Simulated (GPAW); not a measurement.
Computed results, one entry a study.

**H/Pt(110): work function by functional and basis**

The cell holds 6 atoms: 5 Pt and 1 H. Cell: a = 3.920 Å, b = 2.772 Å, c = 20.044 Å, α = 90.0°, β = 90.0°, γ = 90.0°. Vacuum lies along c.

| Quantity | Value |
| --- | --- |
| method | GPAW, PAW setups; slab in vacuum (and 2 further levels or steps) |
| program | GPAW 26.7.0 |
| settings of one run | mode pw, cutoff 500 eV, PBE, k mesh (8, 11), fermi-dirac smearing, smearing width 0.1 eV, nbands 160, dipole on, probe 4.8 Å |
| cost | 10 runs, 2.6 h in all on 1 thread of Arm Neoverse V2, shared host (the runs of this entry) |
| notes | The in-plane lattice was kept as typed, which isn’t the functional’s own and leaves some strain; spin-orbit coupling and temperature are left out. |
| work function, upper and lower face | 5.374 and 5.349 eV |
| dipole along the normal | -0.00144 e Å |

With plane waves and PBE the work function is 5.37 eV on the upper face and 5.35 eV on the lower. Over the sound runs of the table the upper face's work function spans 5.222 (RPBE) to 5.737 eV (LDA).

[Hosts, paths, dates, database ids (printed as entryN), source tags and the programs' standing remarks are cut or masked in the printed files.]
